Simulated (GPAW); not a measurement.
# Ti K ELNES/XANES of rock-salt (TiN)₁₋ₓ(TiC)ₓ at x = 0.875 from DFT

What does the Ti K edge look like in rock-salt (TiN)₁₋ₓ(TiC)ₓ at x = 0.875?

Calculated with GPAW 26.7.0; X-ray absorption from dipole matrix elements to empty bands, plane-wave PAW LDA.

Most raw output is cut from this account.

## (1) Starting point

The cell holds 16 atoms: 8 Ti, 7 C and 1 N. Its edges and angles: a = 6.105 Å, b = 6.105 Å, c = 6.105 Å, α = 60.0°, β = 60.0°, γ = 60.0°. 16-atom rock-salt cell, 7 of 8 N sites taken by C at random, lattice constants typed for the ends and interpolated (Vegard).

## (2) Relaxation

The cell was built by hand, so its atoms are relaxed first: near-edge features follow bond lengths closely.

relax.py

```python
import numpy as np
from ase import Atoms
from ase.parallel import parprint, paropen
from gpaw import GPAW, PW, FermiDirac, Mixer, MixerDif, setup_paths
from ase.optimize import BFGS

atoms = Atoms('TiCTiNTiCTiCTiCTiCTiCTiC',
    cell=[[0, 4.317, 4.317],
     [4.317, 0, 4.317],
     [4.317, 4.317, 0]],
    scaled_positions=[[0.998847, 0.999187, 0.999949],
     [0.746882, 0.247726, 0.249943],
     [0.999783, 0.997355, 0.496377],
     [0.749896, 0.249323, 0.748974],
     [0.997239, 0.501616, 0.000115],
     [0.747907, 0.752204, 0.251628],
     [0.996541, 0.501873, 0.496773],
     [0.749015, 0.748282, 0.74978],
     [0.502469, 0.001739, 0.002722],
     [0.251789, 0.251133, 0.250509],
     [0.499599, 0.997523, 0.500112],
     [0.248286, 0.249166, 0.748337],
     [0.497187, 0.497485, 0.995289],
     [0.250415, 0.750032, 0.252521],
     [0.497505, 0.500124, 0.498597],
     [0.2483, 0.750518, 0.75042]],
    pbc=True)
atoms.calc = GPAW(legacy_gpaw=True, mode=PW(500, force_complex_dtype=True), xc='LDA', setups={},
    kpts={'size': (5, 5, 5), 'gamma': True}, occupations=FermiDirac(0.08),
    charge=0, mixer=Mixer(0.1, 5, 50), maxiter=150,
    convergence={'density': 0.0001, 'eigenstates': 1e-6}, txt='relax.txt')
steps = []
opt = BFGS(atoms, logfile='-')
opt.attach(lambda: steps.append([atoms.get_potential_energy(), float(np.linalg.norm(atoms.get_forces(), axis=1).max())]))
done = opt.run(fmax=0.05, steps=30)
out = dict(done=bool(done), steps=steps, frac=atoms.get_scaled_positions().tolist())
import json
with paropen('out.json', 'w') as f:
    json.dump(out, f)
```

Launch:

```bash
OMP_NUM_THREADS=1 mpirun -n 4 gpaw python relax.py
```

Elapsed: 9 min, on 4 MPI ranks of Arm Neoverse V1, shared host; peak memory 0.48 GiB.

In 4 steps the energy fell by 68 meV (energies extrapolated to zero smearing) and the largest force to 0.050 eV/Å. Atom 13 (Ti; the text counts from 1, the script from 0) is among those that moved most, by 0.04 Å.

## (3) Ground state of the crystal

The ground state comes first: it tells whether the system has a gap, which decides how the excited electron is treated.

scf.py

```python
import numpy as np
from ase import Atoms
from ase.parallel import parprint, paropen
from gpaw import GPAW, PW, FermiDirac, Mixer, MixerDif, setup_paths
from gpaw.test import gen
setup_paths.insert(0, '.')
gen('Ti', name='nch1s', xcname='LDA', corehole=(1, 0, 0), write_xml=True)
from gpaw.mpi import world
world.barrier()

atoms = Atoms('TiCTiNTiCTiCTiCTiCTiCTiC',
    cell=[[0, 4.317, 4.317],
     [4.317, 0, 4.317],
     [4.317, 4.317, 0]],
    scaled_positions=[[0.9991863, 0.9998353, 0.999471],
     [0.7489075, 0.2496377, 0.249391],
     [0.998887, 0.9997678, 0.4997393],
     [0.748748, 0.2497268, 0.7494618],
     [0.9986474, 0.499805, 0.9994221],
     [0.7488679, 0.7496261, 0.2494382],
     [0.998635, 0.4993404, 0.4996603],
     [0.7490022, 0.7496951, 0.7494833],
     [0.4993856, 0.9998954, 0.9995477],
     [0.2487416, 0.2497578, 0.2492797],
     [0.498766, 0.9997112, 0.4997993],
     [0.2487464, 0.2498655, 0.7497026],
     [0.4989921, 0.4997135, 0.9994645],
     [0.248958, 0.7498139, 0.2492164],
     [0.49864, 0.4996313, 0.4994102],
     [0.2486004, 0.7494459, 0.7495008]],
    pbc=True)
atoms.calc = calc = GPAW(legacy_gpaw=True, mode=PW(500, force_complex_dtype=True), xc='LDA', setups={0: 'nch1s'},
    kpts={'size': (5, 5, 5), 'gamma': True}, occupations=FermiDirac(0.05),
    charge=0, mixer=Mixer(0.1, 5, 50), maxiter=150,
    convergence={'density': 0.0001, 'eigenstates': 1e-6}, txt='scf.txt')
energy = atoms.get_potential_energy() + calc.get_reference_energy()
ef = calc.get_fermi_level()
out = dict(energy=energy, fermi=ef, forces=atoms.get_forces().tolist())
parprint(f'all-electron energy {energy:.4f} eV, Fermi level {ef:.4f} eV')
ev = np.array([[calc.get_eigenvalues(k, s) for k in range(len(calc.get_ibz_k_points()))] for s in range(calc.get_number_of_spins())])
out['homo'], out['lumo'], out['counts'] = ev[ev < ef].max(), ev[ev > ef].min(), sorted(set((ev < ef).sum((0, 2)).tolist()))
out['filled'] = (ev[:, 0] < ef).sum(1).tolist()
import json
with paropen('out.json', 'w') as f:
    json.dump(out, f)
```

Launch:

```bash
OMP_NUM_THREADS=1 mpirun -n 4 gpaw python scf.py
```

Run time: 4 min. Hardware: 4 MPI ranks; peak memory 0.49 GiB; 16 min of CPU time.

The mesh shows no gap, so the system is treated as a metal and the core electron is put at the Fermi level (neutral cell).

## (4) Reference energy of the cell

The photon energy needs a difference of total energies, so the cell and mesh of the coming hole run are first run without a hole.

Changes to scf.py since step 3:

```diff
@@ -32,3 +32,3 @@
 atoms.calc = calc = GPAW(legacy_gpaw=True, mode=PW(500, force_complex_dtype=True), xc='LDA', setups={0: 'nch1s'},
-    kpts={'size': (5, 5, 5), 'gamma': True}, occupations=FermiDirac(0.05),
+    kpts={'size': (5, 5, 5), 'gamma': True}, occupations=FermiDirac(0.1),
     charge=0, mixer=Mixer(0.1, 5, 50), maxiter=150,
```

Run time: 3.5 min. Hardware: 4 MPI ranks; peak memory 0.48 GiB; 14 min of CPU time.

Reference energy: -194150.055 eV with the cores included.

## (5) Spectrum with XCH, Ti atom 1

The holes are 6.1 Å apart. In GPAW the data set carries the hole's charge, so charge=0 means a charged cell and charge=-1 a neutral one. The excited electron is kept in the cell, where it fills the lowest empty states and screens the hole. After the field has converged, empty bands are computed with the density fixed and the dipole matrix elements are summed.

The absorber has 4 C at 2.16 Å, 1 N at 2.16 Å and 1 C at 2.16 Å (octahedral).

xas.py

```python
import numpy as np
from ase import Atoms
from ase.parallel import parprint, paropen
from gpaw import GPAW, PW, FermiDirac, Mixer, MixerDif, setup_paths
from gpaw.test import gen
setup_paths.insert(0, '.')
gen('Ti', name='fch1s', xcname='LDA', corehole=(1, 0, 1), write_xml=True)
from gpaw.mpi import world
world.barrier()

atoms = Atoms('TiCTiNTiCTiCTiCTiCTiCTiC',
    cell=[[0, 4.317, 4.317],
     [4.317, 0, 4.317],
     [4.317, 4.317, 0]],
    scaled_positions=[[0.9991863, 0.9998353, 0.999471],
     [0.7489075, 0.2496377, 0.249391],
     [0.998887, 0.9997678, 0.4997393],
     [0.748748, 0.2497268, 0.7494618],
     [0.9986474, 0.499805, 0.9994221],
     [0.7488679, 0.7496261, 0.2494382],
     [0.998635, 0.4993404, 0.4996603],
     [0.7490022, 0.7496951, 0.7494833],
     [0.4993856, 0.9998954, 0.9995477],
     [0.2487416, 0.2497578, 0.2492797],
     [0.498766, 0.9997112, 0.4997993],
     [0.2487464, 0.2498655, 0.7497026],
     [0.4989921, 0.4997135, 0.9994645],
     [0.248958, 0.7498139, 0.2492164],
     [0.49864, 0.4996313, 0.4994102],
     [0.2486004, 0.7494459, 0.7495008]],
    pbc=True)
atoms.calc = calc = GPAW(legacy_gpaw=True, mode=PW(500, force_complex_dtype=True), xc='LDA', setups={0: 'fch1s'},
    kpts={'size': (5, 5, 5), 'gamma': True}, occupations=FermiDirac(0.1),
    charge=-1, mixer=Mixer(0.1, 5, 50), maxiter=150,
    convergence={'density': 0.0001, 'eigenstates': 1e-6}, txt='scf.txt')
energy = atoms.get_potential_energy() + calc.get_reference_energy()
ef = calc.get_fermi_level()
out = dict(energy=energy, fermi=ef, forces=atoms.get_forces().tolist())
parprint(f'all-electron energy {energy:.4f} eV, Fermi level {ef:.4f} eV')
ev = np.array([[calc.get_eigenvalues(k, s) for k in range(len(calc.get_ibz_k_points()))] for s in range(calc.get_number_of_spins())])
out['homo'], out['lumo'], out['counts'] = ev[ev < ef].max(), ev[ev > ef].min(), sorted(set((ev < ef).sum((0, 2)).tolist()))
out['filled'] = (ev[:, 0] < ef).sum(1).tolist()

from ase.units import Ha
from gpaw.xas import dipole_matrix_elements
nb = int(calc.get_number_of_electrons() / 2) + 124
top, nb = nb, nb + 8 + nb // 12
nscf = calc.fixed_density(kpts={'size': (6, 6, 6), 'gamma': True}, nbands=nb,
    convergence={'bands': top, 'eigenstates': 5e-3}, maxiter=60, txt='nscf.txt')
cell = atoms.cell.array
ops = [cell.T @ U.T @ np.linalg.inv(cell.T) for U in nscf.wfs.kd.symmetry.op_scc]
E = np.arange(-6, 30, 0.1)
fwhm = np.interp(E, [4, 25], [0.94, 3.5])
Y, X, zero, highest = 0, 0, 1e9, 1e9
for spin in range(nscf.get_number_of_spins()):
    wfs = nscf.wfs
    mine = wfs.bd.get_slice()  # this rank's bands
    A = dipole_matrix_elements(wfs.setups[0])
    eps = np.zeros((wfs.kd.nibzkpts, nb))
    d = np.zeros((3, A.shape[1], wfs.kd.nibzkpts, nb), complex)
    for kpt in wfs.kpt_u:
        if kpt.s == spin and 0 in kpt.P_ani:
            eps[kpt.k, mine] = kpt.eps_n * Ha
            d[:, :, kpt.k, mine] = (kpt.weight * wfs.nspins / 2) ** 0.5 * np.inner(A, kpt.P_ani[0])
    world.sum(eps)
    world.sum(d)
    T = np.einsum('amkn,bmkn->abkn', d, d.conj()).real
    T = sum(np.einsum('ai,ijkn,bj->abkn', R, T, R) for R in ops) / len(ops)
    empty = eps > ef
    zero, highest = min(zero, eps[empty].min()), min(highest, eps[:, top - 1].min())
    lines = [(eps, T, empty)] if spin == 0 else lines + [(eps, T, empty)]
for eps, T, empty in lines:
    f = np.einsum('aakn->akn', T).reshape(3, -1)
    x = eps.ravel() - zero
    w = np.interp(x, E, fwhm) / 2.35482
    g = np.exp(-0.5 * ((E[:, None] - x) / w) ** 2) / (w * (2 * np.pi) ** 0.5)
    Y = Y + (f * empty.ravel()) @ g.T
    X = X + (f * ~empty.ravel()) @ g.T
out.update(E=E.round(2).tolist(), xas=Y.tolist(), xes=X.tolist(), zero=zero, valid=highest - zero, nk=len(eps), nb=nb)
for i in range(0, len(E), 10):
    parprint(f'{E[i]:7.2f}', *(f'{v:10.3e}' for v in Y[:, i]))
import json
with paropen('out.json', 'w') as f:
    json.dump(out, f)
```

Launch:

```bash
OMP_NUM_THREADS=1 mpirun -n 4 gpaw python xas.py
```

Elapsed: 11 min, on 4 MPI ranks; peak memory 1.2 GiB; 45 min of CPU time.

The Ti K spectrum, Ti atom 1, excited-electron core hole (neutral cell) (energy from the lowest empty level; intensity scaled to a mean of 1 over the first 20 eV):

```csv
E (eV),isotropic,ε ∥ x,ε ∥ y
-2.00,0.00,0.00,0.00
-1.25,0.00,0.00,0.00
-0.50,0.03,0.04,0.01
0.25,0.14,0.17,0.06
1.00,0.10,0.13,0.06
1.75,0.13,0.15,0.09
2.50,0.21,0.23,0.18
3.25,0.38,0.45,0.25
4.00,0.29,0.32,0.25
4.75,0.44,0.40,0.52
5.50,0.52,0.51,0.55
6.25,0.41,0.42,0.40
7.00,0.18,0.18,0.17
7.75,0.11,0.08,0.18
8.50,0.25,0.19,0.37
9.25,0.49,0.42,0.65
10.00,0.79,0.72,0.93
10.75,1.01,1.00,1.04
11.50,1.09,1.09,1.09
12.25,1.17,1.12,1.29
13.00,1.48,1.39,1.67
13.75,1.82,1.77,1.94
14.50,1.86,1.86,1.87
15.25,1.80,1.80,1.80
16.00,1.94,1.91,2.02
16.75,2.23,2.16,2.38
17.50,2.39,2.32,2.52
18.25,2.23,2.21,2.27
19.00,1.87,1.89,1.82
19.75,1.54,1.58,1.46
20.50,1.34,1.38,1.26
21.25,1.21,1.23,1.16
22.00,1.09,1.10,1.07
22.75,0.97,0.97,0.98
23.50,0.89,0.89,0.91
24.25,0.85,0.84,0.87
25.00,0.85,0.84,0.87
25.75,0.90,0.88,0.92
26.50,1.01,1.00,1.03
27.25,1.18,1.18,1.18
28.00,1.35,1.36,1.32
28.75,1.45,1.47,1.40
29.50,1.46,1.49,1.39
```

Main maxima below 29 eV (height): 3.4 eV (0.39), 5.3 eV (0.52), 14.2 eV (1.88) and 17.5 eV (2.39). A K edge sees empty p states. The first eV above the zero hold little dipole weight, as the lowest empty bands are of d character; the main edge, of 4p character, rises through 0.6 near 10 eV above the zero.

The total-energy difference is 4970.11 eV. One term is added: -22.68 eV, since the hole is spin-paired here and a spin-polarised one costs that much less in the free atom (computed apart). The photon energy is then 4947.43 eV. The tabulated edge of the element is 4966 eV. The functional leaves an error in such absolute values: in the free atom LDA prices this hole 13.2 eV below PBE (computed apart), and PBE is itself good to a few eV.

## (6) Reference energy of the cell

The absorbing element, whose data set is made anew, changes for the next run, so it gets a reference energy of its own.

Changes to scf.py since step 4:

```diff
@@ -6,3 +6,3 @@
 setup_paths.insert(0, '.')
-gen('Ti', name='nch1s', xcname='LDA', corehole=(1, 0, 0), write_xml=True)
+gen('N', name='nch1s', xcname='LDA', corehole=(1, 0, 0), write_xml=True)
 from gpaw.mpi import world
@@ -31,3 +31,3 @@
     pbc=True)
-atoms.calc = calc = GPAW(legacy_gpaw=True, mode=PW(500, force_complex_dtype=True), xc='LDA', setups={0: 'nch1s'},
+atoms.calc = calc = GPAW(legacy_gpaw=True, mode=PW(500, force_complex_dtype=True), xc='LDA', setups={3: 'nch1s'},
     kpts={'size': (5, 5, 5), 'gamma': True}, occupations=FermiDirac(0.1),
```

Launch:

```bash
OMP_NUM_THREADS=1 mpirun -n 4 gpaw python scf.py
```

The job ended after 3.5 min (4 MPI ranks; peak memory 0.47 GiB).

Reference energy: -194150.055 eV with the cores included.

## (7) Spectrum with XCH, N atom 4

The holes are 6.1 Å apart. The excited electron is kept in the cell, where it fills the lowest empty states and screens the hole. After the field has converged, empty bands are computed with the density fixed and the dipole matrix elements are summed.

The absorber has 6 Ti at 2.16 Å (octahedral).

Changes to xas.py since step 5:

```diff
@@ -6,3 +6,3 @@
 setup_paths.insert(0, '.')
-gen('Ti', name='fch1s', xcname='LDA', corehole=(1, 0, 1), write_xml=True)
+gen('N', name='fch1s', xcname='LDA', corehole=(1, 0, 1), write_xml=True)
 from gpaw.mpi import world
@@ -31,3 +31,3 @@
     pbc=True)
-atoms.calc = calc = GPAW(legacy_gpaw=True, mode=PW(500, force_complex_dtype=True), xc='LDA', setups={0: 'fch1s'},
+atoms.calc = calc = GPAW(legacy_gpaw=True, mode=PW(500, force_complex_dtype=True), xc='LDA', setups={3: 'fch1s'},
     kpts={'size': (5, 5, 5), 'gamma': True}, occupations=FermiDirac(0.1),
@@ -52,3 +52,3 @@
 E = np.arange(-6, 30, 0.1)
-fwhm = np.interp(E, [4, 25], [0.94, 3.5])
+fwhm = np.interp(E, [4, 25], [0.9, 3.5])
 Y, X, zero, highest = 0, 0, 1e9, 1e9
@@ -57,3 +57,3 @@
     mine = wfs.bd.get_slice()  # this rank's bands
-    A = dipole_matrix_elements(wfs.setups[0])
+    A = dipole_matrix_elements(wfs.setups[3])
     eps = np.zeros((wfs.kd.nibzkpts, nb))
@@ -61,5 +61,5 @@
     for kpt in wfs.kpt_u:
-        if kpt.s == spin and 0 in kpt.P_ani:
+        if kpt.s == spin and 3 in kpt.P_ani:
             eps[kpt.k, mine] = kpt.eps_n * Ha
-            d[:, :, kpt.k, mine] = (kpt.weight * wfs.nspins / 2) ** 0.5 * np.inner(A, kpt.P_ani[0])
+            d[:, :, kpt.k, mine] = (kpt.weight * wfs.nspins / 2) ** 0.5 * np.inner(A, kpt.P_ani[3])
     world.sum(eps)
```

Launch:

```bash
OMP_NUM_THREADS=1 mpirun -n 4 gpaw python xas.py
```

Elapsed: 12 min, on 4 MPI ranks; peak memory 1.1 GiB; 50 min of CPU time.

The N K spectrum, N atom 4, excited-electron core hole (neutral cell) (energy from the lowest empty level; intensity scaled to a mean of 1 over the first 20 eV):

```csv
E (eV),intensity
-2.00,0.00
-1.25,0.00
-0.50,0.13
0.25,0.77
1.00,1.31
1.75,2.18
2.50,2.73
3.25,1.14
4.00,0.50
4.75,0.60
5.50,1.22
6.25,1.37
7.00,0.62
7.75,0.16
8.50,0.22
9.25,0.51
10.00,1.01
10.75,1.50
11.50,1.74
12.25,1.89
13.00,1.86
13.75,1.40
14.50,0.88
15.25,0.60
16.00,0.44
16.75,0.39
17.50,0.41
18.25,0.44
19.00,0.45
19.75,0.44
20.50,0.42
21.25,0.39
22.00,0.34
22.75,0.31
23.50,0.30
24.25,0.32
25.00,0.39
25.75,0.51
26.50,0.68
27.25,0.87
28.00,1.03
28.75,1.15
29.50,1.20
```

Main maxima below 24 eV (height): 2.4 eV (2.78), 6.0 eV (1.44), 12.6 eV (1.92) and 18.8 eV (0.45). A K edge sees empty p states; the first features are N p mixed into the empty d states of the Ti neighbours, and the broad ones above probably into the cations' higher empty bands.

The total-energy difference is 401.16 eV. One term is added: -7.76 eV, since the hole is spin-paired here and a spin-polarised one costs that much less in the free atom (computed apart). The photon energy is then 393.40 eV. The functional leaves an error in such absolute values: in the free atom LDA prices this hole 3.5 eV below PBE (computed apart), and PBE is itself good to a few eV.

## (8) What came out

```json
{"absorber and edge": "Ti K, atom 1 of the ground-state input (counted from 1)", "surroundings": "4 C at 2.16 Å, 1 N at 2.16 Å and 1 C at 2.16 Å (octahedral)", "highest intensity below 24 eV": "17.5 eV above the zero, height 2.39", "photon energy of the zero, with the added terms": "4947.4 eV (raw 4970.1 eV; LDA puts this hole about 13 eV below PBE, itself good to a few eV)"}
```

In words: The Ti K edge of atom 1, with 4 C at 2.16 Å, 1 N at 2.16 Å and 1 C at 2.16 Å (octahedral), has its highest intensity of the first 24 eV at 17.5 eV above the zero, near 4965 eV in photon energy (LDA puts this hole about 13 eV below PBE, itself good to a few eV), 2.4 times the mean level of the first 20 eV (Gaussian full width 0.94 eV up to 4 eV, rising linearly to 3.5 eV at 25 eV). At the Ti K edge of atom 1 polarisation matters most near 13.0 eV, where the curves differ by 0.3 on this scale. The strongest dipole feature below the main edge lies at 5.3 eV (height 0.52); the site lacks an inversion centre, which allows local p–d mixing besides the mixing with the neighbours' empty states; the run doesn't separate the two. Quadrupole 1s→3d transitions, which feed the pre-edge, are not in the dipole spectrum. The holes are only 6.1 Å apart, so the shape is probably not converged with cell size; no larger cell was run here. Lifetime broadening is put in by hand, and intensities beyond about 20 eV depend on it and on the partial waves.

[Logs are printed without paths, hosts, clocks, repeated set-up lines and the standing remarks that a program may print on its own settings, such as how far it seeks lower states.]

[Hosts, paths, dates, database ids (printed as entryN), source tags and the programs' standing remarks are cut or masked in the printed files.]

[Lists of maxima count a maximum above −3 eV only where it reaches 4 % of the highest in the window and stands out from its surroundings by 2 % of it (1.5 % where it reaches 55 %); shoulders and weaker maxima are passed over, and of the rest the first, up to two pre-edge ones and the few strongest are named.]
